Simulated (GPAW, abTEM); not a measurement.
# TaS2 monolayer, Se on a S site: the scripts behind a bonding study

Short scripts, each with its output. The sheet lies in the middle of a cell with vacuum above and below.

## 1. Relax the structure

```text
cell
1.0
    10.020000000    0.000000000    0.000000000
     0.000000000   11.570099395    0.000000000
     0.000000000    0.000000000   12.330000000
Ta S Se
12 23 1
Direct
0.003242206 0.998942522 0.499143274
0.166168921 0.252527390 0.496658328
0.000084259 0.501007451 0.498214730
0.164798863 0.749536930 0.500860268
0.331103173 0.000405209 0.502692299
0.498728552 0.250330015 0.503406740
0.332916379 0.501014033 0.501360881
0.499405004 0.750844449 0.499877418
0.666986102 0.001514540 0.500511979
0.832932619 0.250322489 0.500665128
0.669059716 0.500320060 0.499391265
0.834726611 0.749227096 0.501986225
0.164525013 0.084829271 0.623192962
0.170149325 0.082017516 0.373591304
0.999356453 0.332669459 0.628765238
0.997804608 0.333035275 0.371649865
0.168951544 0.584891817 0.627741272
0.168464782 0.582151446 0.372874468
0.998619440 0.832647508 0.625811561
0.998312963 0.832173022 0.373053261
0.501481126 0.083001728 0.625486409
0.498508666 0.086258900 0.373156217
0.333573172 0.334400227 0.627413091
0.332630240 0.331358384 0.372507149
0.498494216 0.585499033 0.373905807
0.335592075 0.835960479 0.630471331
0.330545915 0.830837047 0.372255530
0.829297004 0.082804031 0.628269221
0.833792604 0.084650541 0.372713174
0.667062474 0.333539051 0.625838342
0.667420287 0.333543913 0.374905894
0.832058422 0.584065383 0.627051647
0.832646999 0.583408695 0.372068125
0.667472039 0.834359389 0.625150184
0.667004755 0.834613454 0.371526844
0.501858487 0.583826998 0.628361948
```

```python
from ase.constraints import FixSymmetry
from ase.filters import FrechetCellFilter
from ase.io import read, write
from ase.optimize import BFGS
from ase.parallel import parprint
from gpaw import GPAW, PW, FermiDirac

atoms = read("start.vasp")
atoms.calc = GPAW(mode=PW(400), xc="PBE", kpts={"size": (1, 1, 1), "gamma": True},
                 occupations=FermiDirac(0.05), maxiter=160, symmetry={"tolerance": 1e-5}, txt="relax.txt")
BFGS(atoms, maxstep=0.15).run(fmax=0.05, steps=35)
parprint("cell  %.4f %.4f %.4f  %.2f %.2f %.2f" % tuple(atoms.cell.cellpar()))
parprint("volume %.3f A^3, largest force %.3f eV/A, largest stress %.2f GPa" % (atoms.get_volume(), abs(atoms.get_forces()).max(), 160.218 * abs(atoms.get_stress()[[0, 1, 5]]).max()))
atoms.set_constraint()
write("relaxed.vasp", atoms, direct=True)
```

```console
$ OMP_NUM_THREADS=1 mpirun -n 4 gpaw python run.py > gpaw.log
```

```text
      Step        Energy          fmax
BFGS:    0     -253.031265        2.307086
BFGS:    1     -253.226149        1.508371
BFGS:    2     -253.399684        0.299792
BFGS:    3     -253.415654        0.293415
BFGS:    4     -253.436077        0.201171
BFGS:    5     -253.441959        0.156387
BFGS:    6     -253.446150        0.112416
BFGS:    7     -253.449055        0.116692
BFGS:    8     -253.452603        0.128582
BFGS:    9     -253.456551        0.132093
BFGS:   10     -253.460975        0.160082
BFGS:   11     -253.464728        0.137143
BFGS:   12     -253.467502        0.091478
BFGS:   13     -253.469018        0.068666
BFGS:   14     -253.470040        0.046893
cell  10.0200 11.5701 12.3300  90.00 90.00 90.00
volume 1429.446 A^3, largest force 0.042 eV/A, largest stress 1.90 GPa
```

Time: 11 min on 4 cores of Arm Neoverse N1 (shared host), peak memory 1.3 GiB.

## 2. Build the all-electron density and subtract free atoms

```text
cell
1.0
    10.020000000    0.000000000    0.000000000
     0.000000000   11.570099395    0.000000000
     0.000000000    0.000000000   12.330000000
Ta S Se
12 23 1
Direct
0.002256513 0.002556890 0.499682573
0.164906923 0.254000457 0.499662569
0.001986548 0.501839412 0.498995321
0.164562539 0.755568828 0.499554220
0.332291056 0.998657155 0.499383950
0.502519902 0.251901290 0.498892488
0.329982960 0.496183161 0.500007532
0.501978854 0.755056019 0.500909363
0.665358716 0.005828448 0.500045265
0.832956850 0.246724636 0.499043531
0.666841165 0.503776423 0.500449223
0.832718980 0.748575622 0.499218523
0.166758232 0.083304721 0.625756519
0.166625714 0.083509932 0.373305665
0.998807831 0.332826827 0.625480344
0.999314704 0.332998069 0.372649887
0.166297753 0.583945106 0.625181645
0.167867304 0.584657637 0.373425025
0.998807525 0.833300640 0.626253820
0.999045606 0.833665824 0.372438458
0.498755597 0.083176363 0.626216380
0.498699758 0.082648829 0.372843856
0.333411099 0.330634729 0.627127777
0.333297258 0.331539563 0.371766333
0.498563188 0.583630490 0.377436729
0.332645008 0.833391536 0.627482662
0.333407364 0.832127931 0.372142258
0.833519926 0.082042080 0.627612028
0.833285249 0.081154988 0.371482098
0.668240835 0.332686543 0.625003025
0.667453843 0.334033419 0.373484090
0.834790955 0.582464102 0.626879953
0.832977841 0.582199587 0.371780369
0.668520252 0.834709527 0.625651317
0.666922411 0.833853901 0.373914939
0.499386608 0.583362732 0.641343354
```

```python
import numpy as np
from ase.io import read
from ase.units import Bohr
from gpaw import GPAW, PW, FermiDirac
from gpaw.calculator import GPAW as OldGPAW
from gpaw.mpi import serial_comm, world
from scipy.special import erfc
from scipy.spatial import cKDTree

atoms = read("cell.vasp")
atoms.calc = GPAW(mode=PW(500), xc="PBE", kpts={"size": (2, 1, 1), "gamma": True},
                 occupations=FermiDirac(0.05), maxiter=160, symmetry={"tolerance": 1e-5}, txt="scf.txt")
atoms.get_potential_energy()
rho = atoms.calc.get_all_electron_density(gridrefinement=2)
moments = atoms.get_magnetic_moments() if atoms.calc.get_number_of_spins() == 2 else np.zeros(len(atoms))
total = atoms.get_magnetic_moment() if moments.any() else 0.0
if world.rank == 0:
    free = OldGPAW(mode=PW(500), xc="PBE", txt=None, communicator=serial_comm)
    neutral = atoms.copy()
    neutral.set_initial_magnetic_moments(None)
    free.initialize(neutral)
    free.set_positions(neutral)
    drho = rho - free.get_all_electron_density(gridrefinement=2)
    # GPAW starts from confined atoms: exchange their smooth part for that of the datasets' free atoms
    h = np.stack(np.meshgrid(*[np.fft.fftfreq(n, 1 / n) for n in drho.shape], indexing="ij"), -1)
    gabs = np.linalg.norm(h @ atoms.cell.reciprocal(), axis=-1)
    tails = np.fft.fftn(free.get_pseudo_density(gridrefinement=2))
    g, form, v0 = np.linspace(0, gabs.max(), 1500), {}, 0
    for e in set(atoms.symbols):
        idx = atoms.symbols.search(e)
        d = free.setups[idx[0]].data
        r, w = d.rgd.r_g * Bohr, d.rgd.r_g**2 * d.rgd.dr_g
        j0 = np.sinc(2 * g[:, None] * r)
        smooth = sum(f * p**2 for f, p in zip(d.f_j, d.phit_jg)) + np.sqrt(4 * np.pi) * d.nct_g
        full = sum(f * p**2 for f, p in zip(d.f_j, d.phi_jg)) + np.sqrt(4 * np.pi) * d.nc_g
        phase = sum(np.exp(-2j * np.pi * h @ s) for s in atoms.get_scaled_positions()[idx])
        tails -= np.interp(gabs, g, j0 @ (smooth * w)) * phase * drho.size / atoms.get_volume()
        form[e] = j0 @ (full * w)
        v0 += 2 * np.pi / 3 * 14.3996 * (full * w * r**2).sum() * len(idx)  # V A^3
    tails *= 0.5 * erfc((gabs - 1.8) / 0.25)  # the tails differ at long wavelengths alone
    drho += np.fft.ifftn(tails).real  # crystal minus superposed spherical free atoms
    np.save("drho.npy", drho)
    dv = atoms.get_volume() / drho.size
    print("grid", drho.shape, " electrons %.3f" % (rho.sum() * dv), " moved by bonding %.3f e" % (abs(drho).sum() * dv / 2))
    pts = np.indices(drho.shape).reshape(3, -1).T / drho.shape @ atoms.cell
    shifts = (np.indices((3, 3, 3)).reshape(3, -1).T - 1) @ atoms.cell
    images = (atoms.positions[None] + shifts[:, None]).reshape(-1, 3)
    dist, idx = cKDTree(images).query(pts, k=4)
    out = drho.ravel()[dist[:, 0] > 0.5]
    print("deformation density beyond 0.5 A of the nuclei: max %.3f, min %.3f e/A^3" % (out.max(), out.min()))
    tie = dist < dist[:, :1] + 1e-4
    q = -np.bincount((idx % len(atoms))[tie], (drho.ravel()[:, None] / tie.sum(1, keepdims=True) * tie)[tie], len(atoms)) * dv
    print("atom        x       y       z   Voronoi charge  moment")
    for a, s, c, m in zip(atoms, atoms.get_scaled_positions(), q, moments):
        print("%-2s%-3d %7.4f %7.4f %7.4f %10.3f %10.2f" % (a.symbol, a.index + 1, *s, c, m))
    np.savez("free.npz", g=g, **form)
    print("mean inner potential of superposed free atoms %.3f V" % (v0 / atoms.get_volume()))
    print("total magnetic moment %.3f muB" % total)
```

```console
$ OMP_NUM_THREADS=1 mpirun -n 4 gpaw python run.py > gpaw.log
```

```text
grid (108, 120, 128)  electrons 1278.000  moved by bonding 8.173 e
deformation density beyond 0.5 A of the nuclei: max 0.151, min -0.156 e/A^3
atom        x       y       z   Voronoi charge  moment
Ta1    0.0023  0.0026  0.4997      0.308       0.00
Ta2    0.1649  0.2540  0.4997      0.305       0.00
Ta3    0.0020  0.5018  0.4990      0.307       0.00
Ta4    0.1646  0.7556  0.4996      0.313       0.00
Ta5    0.3323  0.9987  0.4994      0.304       0.00
Ta6    0.5025  0.2519  0.4989      0.308       0.00
Ta7    0.3300  0.4962  0.5000      0.293       0.00
Ta8    0.5020  0.7551  0.5009      0.297       0.00
Ta9    0.6654  0.0058  0.5000      0.306       0.00
Ta10   0.8330  0.2467  0.4990      0.303       0.00
Ta11   0.6668  0.5038  0.5004      0.297       0.00
Ta12   0.8327  0.7486  0.4992      0.309       0.00
S 13   0.1668  0.0833  0.6258     -0.156       0.00
S 14   0.1666  0.0835  0.3733     -0.155       0.00
S 15   0.9988  0.3328  0.6255     -0.156       0.00
S 16   0.9993  0.3330  0.3726     -0.156       0.00
S 17   0.1663  0.5839  0.6252     -0.158       0.00
S 18   0.1679  0.5847  0.3734     -0.155       0.00
S 19   0.9988  0.8333  0.6263     -0.157       0.00
S 20   0.9990  0.8337  0.3724     -0.154       0.00
S 21   0.4988  0.0832  0.6262     -0.154       0.00
S 22   0.4987  0.0826  0.3728     -0.154       0.00
S 23   0.3334  0.3306  0.6271     -0.154       0.00
S 24   0.3333  0.3315  0.3718     -0.153       0.00
S 25   0.4986  0.5836  0.3774     -0.156       0.00
S 26   0.3326  0.8334  0.6275     -0.154       0.00
S 27   0.3334  0.8321  0.3721     -0.153       0.00
S 28   0.8335  0.0820  0.6276     -0.152       0.00
S 29   0.8333  0.0812  0.3715     -0.153       0.00
S 30   0.6682  0.3327  0.6250     -0.157       0.00
S 31   0.6675  0.3340  0.3735     -0.155       0.00
S 32   0.8348  0.5825  0.6269     -0.156       0.00
S 33   0.8330  0.5822  0.3718     -0.154       0.00
S 34   0.6685  0.8347  0.6257     -0.156       0.00
S 35   0.6669  0.8339  0.3739     -0.156       0.00
Se36   0.4994  0.5834  0.6413     -0.088       0.00
mean inner potential of superposed free atoms 9.305 V
total magnetic moment 0.000 muB
```

Time: 7.4 min.

## 3. Image through focus

```python
import abtem
import numpy as np
from ase.build import make_supercell
from ase.io import read

abtem.config.set({"dask.lazy": False, "fft": "fftw", "diagnostics.progress_bar": False})
M = [[1, 0, 0], [0, 1, 0], [0, 0, 1]]  # rows: x, y and beam direction in the primitive cell's axes
unit = make_supercell(read("cell.vasp"), M)
unit.set_cell(list(unit.cell.lengths()) + [90, 90, 90], scale_atoms=True)
unit.positions[:, 2] += 0.7867  # keeps atomic planes off the slice boundaries
unit.wrap()
slab = unit * (1, 1, 1)
print(slab.get_chemical_formula(), "| box %.2f x %.2f x %.2f A" % tuple(slab.cell.lengths()))

# change of the potential by bonding, from the DFT deformation density (Poisson's equation term by term)
drho = np.load("drho.npy")
prim = read("cell.vasp")
h = np.stack(np.meshgrid(*[np.fft.fftfreq(n, 1 / n) for n in drho.shape], indexing="ij"), -1).reshape(-1, 3).astype(int)
g2 = ((h @ prim.cell.reciprocal()) ** 2).sum(1)
keep = (g2 > 0) & (g2 < 2.5**2)
shape = (126, 145, 72)
vg = np.zeros(shape, complex)
hm = h[keep] @ np.array(M).T
move = np.exp(-2j * np.pi * hm[:, 2] * (0.7867 / unit.cell[2, 2] - 0.5 / shape[2]))  # the same shift, sampled at mid-points
vg[tuple(hm.T % np.array(shape)[:, None])] = -14.3996 / np.pi * (np.fft.fftn(drho).ravel() / drho.size)[keep] / g2[keep] * move
dV = np.fft.ifftn(vg).real * vg.size
dV -= dV[:, :, 0].mean()  # zero in the vacuum
dV = dV.reshape(126, 145, 12, 6).mean(3) * unit.cell[2, 2] / 12  # V A, projected in each slice
dV = np.tile(dV.transpose(2, 0, 1), (1, 1, 1))


def build(atoms):
    p = abtem.Potential(atoms, gpts=(126, 145), slice_thickness=[slab.cell[2, 2] / 12] * 12,
                        parametrization="lobato", projection="finite", exit_planes=6).build()
    p.array[:] += BONDING * dV
    return p


def potentials():
    yield build(slab)  # atoms at rest


for label, BONDING in (("IAM", 0.0), ("DFT", 1.0)):
    print("=====", label)
    potential = build(slab)
    print("grid", potential.gpts, "slices", potential.num_slices)
    thickness = potential.exit_thicknesses
    columns = [  # name, x, y (A)
        ("SeS", 5.000, 6.751),
        ("Ta_1st", 6.682, 5.829),
        ("S2_2nd", 1.674, 6.760),
        ("Ta_3rd", 5.035, 2.915),
        ("Ta_far", 0.023, 0.030),
        ("S2_far", 1.670, 0.965),
        ("void", 0.000, 7.810),
    ]
    waves = [abtem.PlaneWave(energy=60000).multislice(p) for p in potentials()]
    stack = []
    for defocus in [-200, -130, -50.0, 130, 200]:
        ctf = abtem.CTF(energy=60000, Cs=-150000, defocus=defocus, focal_spread=40, semiangle_cutoff=35)
        ims = [w.apply_ctf(ctf).intensity() for w in waves]
        im = sum(ims[1:], ims[0]) / len(ims)
        a = im.array.reshape(len(thickness), 1, -1, 1, im.array.shape[-1] // 1).mean(axis=(1, 3))
        a = a / im.array[0].mean()
        stack.append(a)
        print("defocus %.0f A: intensity at the columns, vacuum = 1" % defocus)
        print("  t (A)     min     max" + "".join("%10s" % c[0][:9] for c in columns))
        for t, b in list(zip(thickness, a))[1:]:
            at = [b[round(x / im.sampling[0]) % b.shape[0], round(y / im.sampling[1]) % b.shape[1]] for _, x, y in columns]
            print("%7.1f %7.3f %7.3f" % (t, b.min(), b.max()) + "".join("%10.3f" % v for v in at))
    print("Scherzer defocus %.0f A, point resolution %.2f A" % (ctf.scherzer_defocus, ctf.point_resolution))
    np.save(label + "_hrtem.npy", np.array(stack))
```

```console
$ python run.py
```

```text
S23SeTa12 | box 10.02 x 11.57 x 12.33 A
===== IAM
grid (126, 145) slices 12
defocus -200 A: intensity at the columns, vacuum = 1
  t (A)     min     max       SeS    Ta_1st    S2_2nd    Ta_3rd    Ta_far    S2_far      void
    6.2   0.976   1.038     1.034     1.030     1.036     1.029     1.032     1.034     1.032
   12.3   0.870   1.180     1.073     1.155     1.071     1.159     1.154     1.067     1.152
defocus -130 A: intensity at the columns, vacuum = 1
  t (A)     min     max       SeS    Ta_1st    S2_2nd    Ta_3rd    Ta_far    S2_far      void
    6.2   0.891   1.159     1.158     0.908     1.158     0.909     0.908     1.159     0.893
   12.3   0.573   1.147     1.145     1.085     1.077     1.103     1.102     1.074     0.590
defocus -50 A: intensity at the columns, vacuum = 1
  t (A)     min     max       SeS    Ta_1st    S2_2nd    Ta_3rd    Ta_far    S2_far      void
    6.2   0.928   1.052     1.050     0.938     1.051     0.939     0.938     1.051     0.930
   12.3   0.733   1.080     0.964     0.917     0.980     0.919     0.919     0.980     0.740
defocus 130 A: intensity at the columns, vacuum = 1
  t (A)     min     max       SeS    Ta_1st    S2_2nd    Ta_3rd    Ta_far    S2_far      void
    6.2   0.963   1.067     0.989     1.054     0.988     1.055     1.055     0.989     1.063
   12.3   0.853   1.277     1.010     1.089     1.040     1.108     1.119     1.038     1.259
defocus 200 A: intensity at the columns, vacuum = 1
  t (A)     min     max       SeS    Ta_1st    S2_2nd    Ta_3rd    Ta_far    S2_far      void
    6.2   0.885   1.111     1.111     0.903     1.110     0.902     0.901     1.110     0.891
   12.3   0.558   1.172     0.956     0.986     0.976     1.005     0.990     0.954     0.580
Scherzer defocus -105 A, point resolution 1.30 A
===== DFT
grid (126, 145) slices 12
defocus -200 A: intensity at the columns, vacuum = 1
  t (A)     min     max       SeS    Ta_1st    S2_2nd    Ta_3rd    Ta_far    S2_far      void
    6.2   0.976   1.038     1.035     1.030     1.036     1.029     1.032     1.035     1.031
   12.3   0.869   1.176     1.076     1.156     1.072     1.161     1.156     1.068     1.149
defocus -130 A: intensity at the columns, vacuum = 1
  t (A)     min     max       SeS    Ta_1st    S2_2nd    Ta_3rd    Ta_far    S2_far      void
    6.2   0.893   1.155     1.153     0.909     1.154     0.910     0.909     1.154     0.895
   12.3   0.576   1.139     1.132     1.093     1.062     1.111     1.110     1.060     0.594
defocus -50 A: intensity at the columns, vacuum = 1
  t (A)     min     max       SeS    Ta_1st    S2_2nd    Ta_3rd    Ta_far    S2_far      void
    6.2   0.929   1.049     1.048     0.939     1.048     0.940     0.939     1.049     0.932
   12.3   0.736   1.078     0.956     0.921     0.971     0.923     0.923     0.971     0.744
defocus 130 A: intensity at the columns, vacuum = 1
  t (A)     min     max       SeS    Ta_1st    S2_2nd    Ta_3rd    Ta_far    S2_far      void
    6.2   0.964   1.066     0.990     1.054     0.989     1.055     1.055     0.990     1.062
   12.3   0.853   1.273     1.012     1.088     1.044     1.108     1.119     1.042     1.255
defocus 200 A: intensity at the columns, vacuum = 1
  t (A)     min     max       SeS    Ta_1st    S2_2nd    Ta_3rd    Ta_far    S2_far      void
    6.2   0.887   1.106     1.106     0.904     1.105     0.903     0.902     1.106     0.893
   12.3   0.562   1.173     0.942     0.992     0.964     1.012     0.997     0.942     0.583
Scherzer defocus -105 A, point resolution 1.30 A
```

Time: 8.8 s on 1 core of Arm Neoverse N1 (shared host), peak memory 0.4 GiB.

[Outputs are excerpts: Python notices, other lines and further rows are left out; steps that failed or that the build refused (PBEsol, TPSS) are not shown.]

[Logs are printed without paths, hosts, clocks, repeated set-up lines and the standing remarks that a program may print on its own settings, such as how far it seeks lower states.]
